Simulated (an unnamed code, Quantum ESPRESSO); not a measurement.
# Work function of Mo(100), 5 layers, one monolayer of Ga on top sites, part 3 of 6

How much energy does it take to lift an electron out of Mo(100), 5 layers, one monolayer of Ga on top sites, and how far do the settings matter?

Quantum ESPRESSO 7.5; plane-wave DFT, PBE, GBRV ultrasoft pseudopotentials; geometry and cross-check by the unnamed code with PAW datasets.

So far. Step 4 (Electrostatic potential): The vacuum is flat to 0.8 meV/Å, so its level is well defined. Inside the slab the curve depends on the local part of the pseudopotentials; only the vacuum level has a meaning of its own. Step 5 (Macroscopic average): Where the running mean is not flat inside, average.x's window, rounded to the grid, doesn't match the spacings there.

### Step 6. Valence density

The density shows how far the electrons spill into the vacuum.

rho.in

```
&inputpp
  prefix = 'scf'
  outdir = './out'
  filplot = 'rho.dat'
  plot_num = 0
/
```

On the command line:

```console
> OMP_NUM_THREADS=1 mpirun -n 4 pp.x -in rho.in > rho.out
```

Output:

```text
[banner, memory and clock lines left out]
Program POST-PROC v.7.5 starts

          URL

     ./out/scf.save/

     IMPORTANT: XC functional enforced from input :
     Exchange-correlation= PBE
                           (   1   4   3   4   0   0   0)
     Any further DFT definition will be discarded
     Please, verify this is what you really want

     Check: negative core charge=   -0.000001

     negative rho (up, down):  4.214E-03 0.000E+00

     Adding external electric field

     Computed dipole along edir(3) :
        Dipole               -0.0329 Ry au,         -0.0836 Debye
        Dipole field         -0.0002 Ry au,

        Potential amp.        0.0224 Ry
        Total length         45.8977 bohr

     Calling punch_plot, plot_num =   0
     Writing data to file  rho.dat
     Message from routine chdens:
     namelist plot not found or invalid, exiting
```

Read from the output:

```
electrons by integration : 89.00 e
```

The valence density, planar mean oscillates, so the rows of the table below give means over windows of 1 Å about each position, cut where the curve ends. Its maxima inside the range that stand out by 2 % of the span (Å: e/Å³): 8.4: 1.08, 9.7: 1.10, 11.6: 1.10, 13.2: 1.11, 14.3: 1.10, 17.1: 2.87. Its minima: 9.1: 0.562, 10.7: 0.543, 12.3: 0.517, 13.8: 0.688, 15.9: 0.121.

Mean over planes. The valence density, planar mean by z; means over each step:

```tsv
z (Å)	valence density, planar mean (e/Å³)
4	1.2e-4
5	9.3e-4
6	0.00761
7	0.0793
8	0.839
9	0.789
10	1.01
11	0.855
12	0.797
13	1.04
14	0.912
15	0.675
16	0.150
17	1.60
18	0.201
19	0.0145
20	0.00143
21	1.4e-4
```

Valence density in the ca plane at fractional y = 0.000, with atoms of Mo and Ga within 0.2 Å of it. It is the smooth field of the valence electrons, not physical close to the nuclei.

Values in e/Å³, 5 rows by 16 columns, each cell a mean:
```
 4  2  0  3  2  0  3  3  1 13  1  0  0  0  0  0
 1  0  0  1  0  0  1  0  0  0  0  0  0  0  0  0
 0  0  0  0  0  0  0  0  0  0  0  0  0  0  0  0
 1  1  0  1  1  0  1  1  0  1  0  0  0  0  0  0
 4  2  0  4  3  0  3  3  1 28  1  0  0  0  0  0
```
Columns run along c (16.0 Å, from fractional 0.31 to 0.94 of the cell), rows up along a (3.1 Å). Atoms in or near the plane, at fractional coordinates: Mo at (0.33, 0.00), Mo at (0.45, 0.00), Mo at (0.57, 0.00), Ga at (0.68, 0.00).

The density integrates to 89.000 electrons, as the 89 of the input ask.

### Step 7. Projected density of states

Projections on atomic orbitals tell which layers and orbitals hold the states near the zero of energy.

pdos.in

```
&projwfc
  prefix = 'scf'
  outdir = './out'
  filpdos = 'pdos'
  Emin = -3.007
  Emax = 8.993
  DeltaE = 0.1
  ngauss = 0
  degauss = 0.01
/
```

On the command line:

```console
> OMP_NUM_THREADS=1 mpirun -n 4 projwfc.x -in pdos.in > pdos.out
```

Output:

```text
[banner, memory and clock lines left out]
Program PROJWFC v.7.5 starts

          URL

     ./out/scf.save/

     IMPORTANT: XC functional enforced from input :
     Exchange-correlation= PBE
                           (   1   4   3   4   0   0   0)
     Any further DFT definition will be discarded
     Please, verify this is what you really want

     Check: negative core charge=   -0.000001

     negative rho (up, down):  4.214E-03 0.000E+00

     Adding external electric field

     Computed dipole along edir(3) :
        Dipole               -0.0329 Ry au,         -0.0836 Debye
        Dipole field         -0.0002 Ry au,

        Potential amp.        0.0224 Ry
        Total length         45.8977 bohr

     Gaussian broadening (read from input): ngauss,degauss=   0    0.010000

     Calling projwave ....
     one sub-group per band group will be used

     linear algebra parallelized on   4 procs

  Problem Sizes
  natomwfc =           77
  nx       =           39
  nbnd     =           54
  nkstot   =           34
  npwx     =         1903
  nkb      =          108

     Atomic states used for projection
     (read from pseudopotential files):

     state #   1: atom   1 (Mo ), wfc  1 (l=0 m= 1)
     state #   2: atom   1 (Mo ), wfc  2 (l=1 m= 1)
     state #   3: atom   1 (Mo ), wfc  2 (l=1 m= 2)
     state #   4: atom   1 (Mo ), wfc  2 (l=1 m= 3)
     state #   5: atom   1 (Mo ), wfc  3 (l=2 m= 1)
     state #   6: atom   1 (Mo ), wfc  3 (l=2 m= 2)
     state #   7: atom   1 (Mo ), wfc  3 (l=2 m= 3)
     state #   8: atom   1 (Mo ), wfc  3 (l=2 m= 4)
     state #   9: atom   1 (Mo ), wfc  3 (l=2 m= 5)
     state #  10: atom   1 (Mo ), wfc  4 (l=0 m= 1)
     state #  11: atom   1 (Mo ), wfc  5 (l=1 m= 1)
     state #  12: atom   1 (Mo ), wfc  5 (l=1 m= 2)
     state #  13: atom   1 (Mo ), wfc  5 (l=1 m= 3)
     state #  14: atom   2 (Mo ), wfc  1 (l=0 m= 1)
     state #  15: atom   2 (Mo ), wfc  2 (l=1 m= 1)
     state #  16: atom   2 (Mo ), wfc  2 (l=1 m= 2)
     state #  17: atom   2 (Mo ), wfc  2 (l=1 m= 3)
     state #  18: atom   2 (Mo ), wfc  3 (l=2 m= 1)
     state #  19: atom   2 (Mo ), wfc  3 (l=2 m= 2)
     state #  20: atom   2 (Mo ), wfc  3 (l=2 m= 3)
     state #  21: atom   2 (Mo ), wfc  3 (l=2 m= 4)
     state #  22: atom   2 (Mo ), wfc  3 (l=2 m= 5)
     state #  23: atom   2 (Mo ), wfc  4 (l=0 m= 1)
     state #  24: atom   2 (Mo ), wfc  5 (l=1 m= 1)
     state #  25: atom   2 (Mo ), wfc  5 (l=1 m= 2)
     state #  26: atom   2 (Mo ), wfc  5 (l=1 m= 3)
     state #  27: atom   3 (Mo ), wfc  1 (l=0 m= 1)
     state #  28: atom   3 (Mo ), wfc  2 (l=1 m= 1)
     state #  29: atom   3 (Mo ), wfc  2 (l=1 m= 2)
     state #  30: atom   3 (Mo ), wfc  2 (l=1 m= 3)
     state #  31: atom   3 (Mo ), wfc  3 (l=2 m= 1)
     state #  32: atom   3 (Mo ), wfc  3 (l=2 m= 2)
     state #  33: atom   3 (Mo ), wfc  3 (l=2 m= 3)
     state #  34: atom   3 (Mo ), wfc  3 (l=2 m= 4)
     state #  35: atom   3 (Mo ), wfc  3 (l=2 m= 5)
     state #  36: atom   3 (Mo ), wfc  4 (l=0 m= 1)
     state #  37: atom   3 (Mo ), wfc  5 (l=1 m= 1)
     state #  38: atom   3 (Mo ), wfc  5 (l=1 m= 2)
     state #  39: atom   3 (Mo ), wfc  5 (l=1 m= 3)
     state #  40: atom   4 (Mo ), wfc  1 (l=0 m= 1)
     state #  41: atom   4 (Mo ), wfc  2 (l=1 m= 1)
     state #  42: atom   4 (Mo ), wfc  2 (l=1 m= 2)
     state #  43: atom   4 (Mo ), wfc  2 (l=1 m= 3)
     state #  44: atom   4 (Mo ), wfc  3 (l=2 m= 1)
     state #  45: atom   4 (Mo ), wfc  3 (l=2 m= 2)
     state #  46: atom   4 (Mo ), wfc  3 (l=2 m= 3)
     state #  47: atom   4 (Mo ), wfc  3 (l=2 m= 4)
     state #  48: atom   4 (Mo ), wfc  3 (l=2 m= 5)
     state #  49: atom   4 (Mo ), wfc  4 (l=0 m= 1)
     state #  50: atom   4 (Mo ), wfc  5 (l=1 m= 1)
     state #  51: atom   4 (Mo ), wfc  5 (l=1 m= 2)
     state #  52: atom   4 (Mo ), wfc  5 (l=1 m= 3)
     state #  53: atom   5 (Mo ), wfc  1 (l=0 m= 1)
     state #  54: atom   5 (Mo ), wfc  2 (l=1 m= 1)
     state #  55: atom   5 (Mo ), wfc  2 (l=1 m= 2)
     state #  56: atom   5 (Mo ), wfc  2 (l=1 m= 3)
     state #  57: atom   5 (Mo ), wfc  3 (l=2 m= 1)
     state #  58: atom   5 (Mo ), wfc  3 (l=2 m= 2)
     state #  59: atom   5 (Mo ), wfc  3 (l=2 m= 3)
     state #  60: atom   5 (Mo ), wfc  3 (l=2 m= 4)
     state #  61: atom   5 (Mo ), wfc  3 (l=2 m= 5)
     state #  62: atom   5 (Mo ), wfc  4 (l=0 m= 1)
     state #  63: atom   5 (Mo ), wfc  5 (l=1 m= 1)
     state #  64: atom   5 (Mo ), wfc  5 (l=1 m= 2)
     state #  65: atom   5 (Mo ), wfc  5 (l=1 m= 3)
     state #  66: atom   6 (Ga ), wfc  1 (l=1 m= 1)
     state #  67: atom   6 (Ga ), wfc  1 (l=1 m= 2)
     state #  68: atom   6 (Ga ), wfc  1 (l=1 m= 3)
     state #  69: atom   6 (Ga ), wfc  2 (l=2 m= 1)
     state #  70: atom   6 (Ga ), wfc  2 (l=2 m= 2)
     state #  71: atom   6 (Ga ), wfc  2 (l=2 m= 3)
     state #  72: atom   6 (Ga ), wfc  2 (l=2 m= 4)
     state #  73: atom   6 (Ga ), wfc  2 (l=2 m= 5)
     state #  74: atom   6 (Ga ), wfc  3 (l=0 m= 1)
     state #  75: atom   6 (Ga ), wfc  4 (l=1 m= 1)
     state #  76: atom   6 (Ga ), wfc  4 (l=1 m= 2)
     state #  77: atom   6 (Ga ), wfc  4 (l=1 m= 3)

[... projections of each state ...]
Lowdin Charges:

     Atom #   1: total charge =  13.9172, s =  2.3131,
     Atom #   1: total charge =  13.9172, p =  6.7024, pz=  2.1613, px=  2.2706, py=  2.2706,
     Atom #   1: total charge =  13.9172, d =  4.9017, dz2=  0.8258, dxz=  1.0585, dyz=  1.0585, dx2-y2=  0.9574, dxy=  1.0015,
     Atom #   2: total charge =  14.0554, s =  2.2508,
     Atom #   2: total charge =  14.0554, p =  6.9686, pz=  2.3376, px=  2.3155, py=  2.3155,
     Atom #   2: total charge =  14.0554, d =  4.8359, dz2=  0.7819, dxz=  1.1092, dyz=  1.1092, dx2-y2=  0.7630, dxy=  1.0727,
     Atom #   3: total charge =  13.9624, s =  2.2281,
     Atom #   3: total charge =  13.9624, p =  6.9064, pz=  2.3064, px=  2.3000, py=  2.3000,
     Atom #   3: total charge =  13.9624, d =  4.8279, dz2=  0.8181, dxz=  1.0556, dyz=  1.0556, dx2-y2=  0.8503, dxy=  1.0483,
     Atom #   4: total charge =  14.0555, s =  2.2479,
     Atom #   4: total charge =  14.0555, p =  6.9250, pz=  2.3183, px=  2.3034, py=  2.3034,
     Atom #   4: total charge =  14.0555, d =  4.8826, dz2=  0.7871, dxz=  1.1142, dyz=  1.1142, dx2-y2=  0.7701, dxy=  1.0969,
     Atom #   5: total charge =  14.2271, s =  2.2953,
     Atom #   5: total charge =  14.2271, p =  6.9628, pz=  2.3702, px=  2.2963, py=  2.2963,
     Atom #   5: total charge =  14.2271, d =  4.9690, dz2=  0.9867, dxz=  1.0209, dyz=  1.0209, dx2-y2=  0.8937, dxy=  1.0468,
     Atom #   6: total charge =  18.7025, s =  1.3930,
     Atom #   6: total charge =  18.7025, p =  7.3157, pz=  2.4624, px=  2.4267, py=  2.4267,
     Atom #   6: total charge =  18.7025, d =  9.9938, dz2=  1.9975, dxz=  1.9990, dyz=  1.9990, dx2-y2=  1.9986, dxy=  1.9996,
     Spilling Parameter:   0.0009
```

Read from the output:

| Item | Value |
| --- | --- |
| spilling of the projection | 9.00e-4 |

Projected DOS an atom over height of the atomic layer and energy from the Fermi level. Columns are the atomic layers from the bottom up.

Values in states/eV, 22 rows by 6 columns, each cell a mean:
```
2.02 1.43 1.31 1.20 0.99 0.73
2.21 1.08 1.44 0.69 0.96 0.61
1.54 0.53 0.96 0.49 1.33 0.80
2.39 0.47 0.76 0.57 1.74 0.82
2.02 0.60 0.39 0.63 1.72 0.51
1.62 0.91 0.64 1.01 1.68 0.78
1.25 1.10 1.21 1.02 1.38 0.42
1.27 1.25 1.07 1.15 1.30 0.23
1.47 1.30 1.12 1.21 1.36 0.16
1.27 1.82 1.32 1.94 1.30 0.24
0.97 1.72 1.71 1.99 1.22 0.25
1.07 1.72 1.48 1.34 0.95 0.17
0.48 1.12 1.34 0.93 0.47 0.23
0.41 1.13 1.68 1.19 0.53 0.20
0.22 0.64 0.91 0.75 0.48 0.55
0.07 0.19 0.25 0.20 0.19 0.34
0.03 0.07 0.08 0.09 0.26 0.63
0.05 0.09 0.11 0.09 0.09 0.13
0.01 0.02 0.03 0.05 0.23 0.49
0.00 0.00 0.01 0.02 0.11 0.21
0.00 0.00 0.01 0.02 0.11 0.18
0.00 0.00 0.00 0.00 0.00 0.00
```
Columns: height of the atomic layer (Å) from 8.3 to 17.1 (not evenly spaced); rows upwards: energy from the Fermi level (eV) from -8.00 to 1.40.

The atomic orbitals miss 0.1 % of the occupied states; for empty states the projections can miss much more.

### Step 8. Ground state: open boundaries by the effective screening medium

Open boundaries by another road: assume_isolated = 'esm' with bc1, the slab centred on z = 0.

esm.in

```
&control
  prefix = 'esm'
  outdir = './out'
  pseudo_dir = './pseudo'
  calculation = 'scf'
  tprnfor = .true.
/
&system
  ibrav = 0
  nat = 6
  ntyp = 2
  ecutwfc = 40
  ecutrho = 200
  occupations = 'smearing'
  smearing = 'mv'
  degauss = 0.02
  assume_isolated = 'esm'
  esm_bc = 'bc1'
/
&electrons
  conv_thr = 1e-07
  mixing_beta = 0.4
  electron_maxstep = 120
  mixing_mode = 'local-TF'
/
ATOMIC_SPECIES
  Mo  95.9500  mo_pbe_v1.uspp.F.UPF
  Ga  69.7230  ga_pbe_v1.4.uspp.F.UPF
CELL_PARAMETERS angstrom
  3.15000000000000 0.00000000000000 0.00000000000000
  0.00000000000000 3.15000000000000 0.00000000000000
  0.00000000000000 0.00000000000000 25.30000000000000
ATOMIC_POSITIONS crystal
  Mo  0.000000000000 0.000000000000 -0.174342322265
  Mo  0.500000000000 0.500000000000 -0.112089357865
  Mo  0.000000000000 0.000000000000 -0.049836393365
  Mo  0.500000000000 0.500000000000 0.013863642280
  Mo  -0.000000000000 0.000000000000 0.071079014521
  Ga  -0.000000000000 0.000000000000 0.174342322265
K_POINTS automatic
  8 8 1 0 0 0
```

On the command line:

```console
> OMP_NUM_THREADS=1 mpirun -n 4 pw.x -nk 4 -in esm.in > esm.out
```

Output:

```text
[banner, memory and clock lines left out]
Program PWSCF v.7.5 starts
[citation notice left out]

[...]
Message from routine setup:
[...]
bravais-lattice index     =            0
     lattice parameter (alat)  =       5.9526  a.u.
     unit-cell volume          =    1694.0968 (a.u.)^3
     number of atoms/cell      =            6
     number of atomic types    =            2
     number of electrons       =        89.00
     number of Kohn-Sham states=           54
     kinetic-energy cutoff     =      40.0000  Ry
     charge density cutoff     =     200.0000  Ry
     scf convergence threshold =      1.0E-07
     mixing beta               =       0.4000
     number of iterations used =            8  local-TF  mixing
     Exchange-correlation=  SLA  PW   PBX  PBC
                           (   1   4   3   4   0   0   0)

     Effective Screening Medium Method
     Boundary Conditions: Vacuum-Slab-Vacuum
     total charge in unit cell        =   0.0000
     grid points for fit at edges     =        4

[...]
PseudoPot. # 1 for Mo read from file:
     ./pseudo/mo_pbe_v1.uspp.F.UPF
     Pseudo is Ultrasoft + core correction, Zval = 14.0
     Generated by new atomic code, or converted to UPF format
     Using radial grid of  889 points,  6 beta functions with:
                l(1) =   0
                l(2) =   0
                l(3) =   1
                l(4) =   1
                l(5) =   2
                l(6) =   2
     Q(r) pseudized with  6 coefficients,  rinner =    1.000   1.000   1.000
                                                       1.000   1.000

     PseudoPot. # 2 for Ga read from file:
     ./pseudo/ga_pbe_v1.4.uspp.F.UPF
     Pseudo is Ultrasoft + core correction, Zval = 19.0
     Generated by new atomic code, or converted to UPF format
     Using radial grid of  871 points,  6 beta functions with:
                l(1) =   0
                l(2) =   0
                l(3) =   1
                l(4) =   1
                l(5) =   2
                l(6) =   2
     Q(r) pseudized with  8 coefficients,  rinner =    1.250   1.250   1.250
                                                       1.250   1.250

     atomic species   valence    mass     pseudopotential
     Mo               14.00    95.95000     Mo( 1.00)
     Ga               19.00    69.72300     Ga( 1.00)

      8 Sym. Ops. (no inversion) found

[...]
number of k points=    15  Marzari-Vanderbilt smearing, width (Ry)=  0.0200
[...]
Dense  grid:    80871 G-vectors     FFT dimensions: (  27,  27, 216)

     Smooth grid:    57637 G-vectors     FFT dimensions: (  24,  24, 200)

     Check: negative core charge=   -0.000001

     Initial potential from superposition of free atoms

     starting charge      87.9947, renormalised to      89.0000

     negative rho (up, down):  5.325E-03 0.000E+00
     Starting wfcs are   77 randomized atomic wfcs

     Self-consistent Calculation

     iteration #  1     ecut=    40.00 Ry     beta= 0.40
     Davidson diagonalization with overlap
     c_bands:  1 eigenvalues not converged
     c_bands:  2 eigenvalues not converged
     c_bands:  1 eigenvalues not converged
     c_bands:  1 eigenvalues not converged
     ethr =  1.00E-02,  avg # of iterations = 36.3

     negative rho (up, down):  1.563E+00 0.000E+00

     total energy              =    -428.45917394 Ry
     estimated scf accuracy    <    4945.32708064 Ry

     iteration #  2     ecut=    40.00 Ry     beta= 0.40
[...]
negative rho (up, down):  1.350E+00 0.000E+00

[...]
total energy              =    -660.95908027 Ry
     estimated scf accuracy    <   17055.92354973 Ry

     iteration #  3     ecut=    40.00 Ry     beta= 0.40
[...]
c_bands:  2 eigenvalues not converged
[...]
negative rho (up, down):  1.263E+00 0.000E+00

[...]
total energy              =   -1128.32544357 Ry
     estimated scf accuracy    <     327.64391759 Ry

     iteration #  4     ecut=    40.00 Ry     beta= 0.40
[...]
negative rho (up, down):  1.256E+00 0.000E+00

[...]
total energy              =   -1106.65930979 Ry
     estimated scf accuracy    <     671.65891882 Ry

     iteration #  5     ecut=    40.00 Ry     beta= 0.40
[...]
c_bands:  4 eigenvalues not converged
     c_bands:  1 eigenvalues not converged
     c_bands:  3 eigenvalues not converged
     c_bands:  1 eigenvalues not converged
[...]
negative rho (up, down):  1.927E+00 0.000E+00

[...]
total energy              =   -1149.28781563 Ry
     estimated scf accuracy    <     213.99502055 Ry

     iteration #  6     ecut=    40.00 Ry     beta= 0.40
[...]
c_bands:  2 eigenvalues not converged
     c_bands:  2 eigenvalues not converged
     c_bands:  2 eigenvalues not converged
     c_bands:  2 eigenvalues not converged
[...]
negative rho (up, down):  1.668E+00 0.000E+00

[...]
total energy              =   -1572.01068641 Ry
     estimated scf accuracy    <    9435.40582237 Ry

[...]
iteration #116     ecut=    40.00 Ry     beta= 0.40
[...]
negative rho (up, down):  4.195E-03 0.000E+00

[...]
total energy              =   -1111.73725575 Ry
     estimated scf accuracy    <       0.00000022 Ry

     iteration #117     ecut=    40.00 Ry     beta= 0.40
[...]
negative rho (up, down):  4.180E-03 0.000E+00

[...]
total energy              =   -1111.73728746 Ry
     estimated scf accuracy    <       0.00000027 Ry

     iteration #118     ecut=    40.00 Ry     beta= 0.40
[...]
negative rho (up, down):  4.201E-03 0.000E+00

[...]
total energy              =   -1111.73728428 Ry
     estimated scf accuracy    <       0.00000019 Ry

     iteration #119     ecut=    40.00 Ry     beta= 0.40
[...]
negative rho (up, down):  4.208E-03 0.000E+00

[...]
End of self-consistent calculation

          k = 0.0000 0.0000 0.0000 (  7181 PWs)   bands (ev):

   -98.5285 -98.5217 -98.5217 -65.3713 -65.1258 -65.0054 -64.8955 -64.6656
   -39.6094 -39.5216 -39.5216 -39.3788 -39.2008 -39.2008 -39.1937 -38.9861
   -38.9861 -38.8707 -38.6774 -38.6774 -38.6152 -38.4554 -38.4554 -18.9442
   -18.9246 -18.8228 -18.8228 -18.7818 -11.6207 -10.5566  -9.1364  -8.9568
    -8.9086  -8.0695  -7.6653  -7.4734  -6.3898  -5.3797  -5.3797  -5.2706
    -5.1287  -4.9135  -4.9135  -4.3415  -4.2563  -4.2161  -4.1748  -4.1748
    -2.9090  -2.8673  -2.7497  -2.7497  -2.0691  -1.2421

          k = 0.0000 0.1250 0.0000 (  7196 PWs)   bands (ev):

   -98.5285 -98.5220 -98.5217 -65.3580 -65.1186 -64.9988 -64.9014 -64.6726
   -39.6483 -39.6115 -39.4907 -39.3520 -39.2853 -39.1785 -39.1136 -39.0827
   -38.9830 -38.7920 -38.7265 -38.6961 -38.5884 -38.4800 -38.4733 -18.9341
   -18.9140 -18.8314 -18.8221 -18.7882 -11.3980 -10.2604  -8.9234  -8.7943
    -8.6744  -7.9583  -7.5721  -7.3677  -6.3118  -5.7342  -5.6488  -5.5760
    -5.1751  -4.8400  -4.7863  -4.7070  -4.4173  -4.0453  -3.5570  -3.5282
    -3.4957  -3.1724  -2.6298  -2.2430  -1.9247  -1.7089

[...]
the Fermi energy is    -4.1229 ev

!    total energy              =   -1111.73727452 Ry
     estimated scf accuracy    <          9.1E-09 Ry
     smearing contrib. (-TS)   =      -0.00163897 Ry
     internal energy E=F+TS    =   -1111.73563554 Ry

     The total energy is F=E-TS. E is the sum of the following terms:
     one-electron contribution =   18270.39838884 Ry
     hartree contribution      =   -9159.25466296 Ry
     xc contribution           =    -144.86315308 Ry
     ewald contribution        =  -10078.01620834 Ry

     convergence has been achieved in 119 iterations

     negative rho (up, down):  4.208E-03 0.000E+00

     Forces acting on atoms (cartesian axes, Ry/au):

     atom    1 type  1   force =     0.00000000    0.00000000    0.04914494
     atom    2 type  1   force =     0.00000000    0.00000000   -0.04073975
     atom    3 type  1   force =     0.00000000    0.00000000   -0.00695076
     atom    4 type  1   force =     0.00000000    0.00000000   -0.00101076
     atom    5 type  1   force =     0.00000000    0.00000000   -0.00009821
     atom    6 type  2   force =     0.00000000    0.00000000    0.00028407

     Total force =     0.064221     Total SCF correction =     0.001019

[...]
```

Numbers from this step:

| Quantity | Value |
| --- | --- |
| free energy | -15125.9562 eV |
| Fermi energy | -4.123 eV |
| vacuum line at the lower end of the cell, over the Fermi level | 3.964 eV |
| vacuum line at the upper end of the cell, over the Fermi level | 4.281 eV |

The potential energy, planar mean oscillates, so the rows of the table below give means over windows of 1.58 Å about each position, cut where the curve ends. Its maxima inside the range that stand out by 2 % of the span (Å: eV): -3.6: -7.95, -2.0: -8.66, -0.5: -7.79, 1.1: -10.7, 3.2: 2.16. Its minima: -4.5: -23.4, -2.8: -24.0, -1.3: -24.1, 0.3: -24.1, 1.8: -23.7, 4.5: -9.86.

Electrostatic potential energy of an electron; zero at the Fermi level. Potential energy, planar mean against z; means over each step:

```tsv
z (Å)	potential energy, planar mean (eV)
-11.86	3.96
-10.28	3.96
-8.70	3.96
-7.12	3.79
-5.54	-1.53
-3.96	-15.7
-2.38	-16.2
-0.80	-15.8
0.78	-17.6
2.36	-10.0
3.94	-4.40
5.52	0.476
7.10	4.18
8.68	4.28
10.26	4.28
11.84	4.28
```

The vacuum levels are read from the outermost 0.7 Å of the cell on either side.

The run needed 119 iterations to bring the estimated error under 1e-07 Ry; the largest force on any atom, held or free, is 1.26 eV/Å.

The upper level is 4.281 eV against 4.281 eV from the periodic run.

[end of part 3 of 6]

[Logs are printed without paths, hosts, clocks, repeated set-up lines and the standing remarks that a program may print on its own settings, such as how far it seeks lower states.]

[Hosts, paths, dates, database ids (printed as entryN), source tags and the programs' standing remarks are cut or masked in the printed files.]

[Maps of the electrostatic potential energy from the unnamed code leave out the sawtooth potential of an applied field or a dipole correction, so their vacuum need not be flat; planar profiles and work functions include it.]
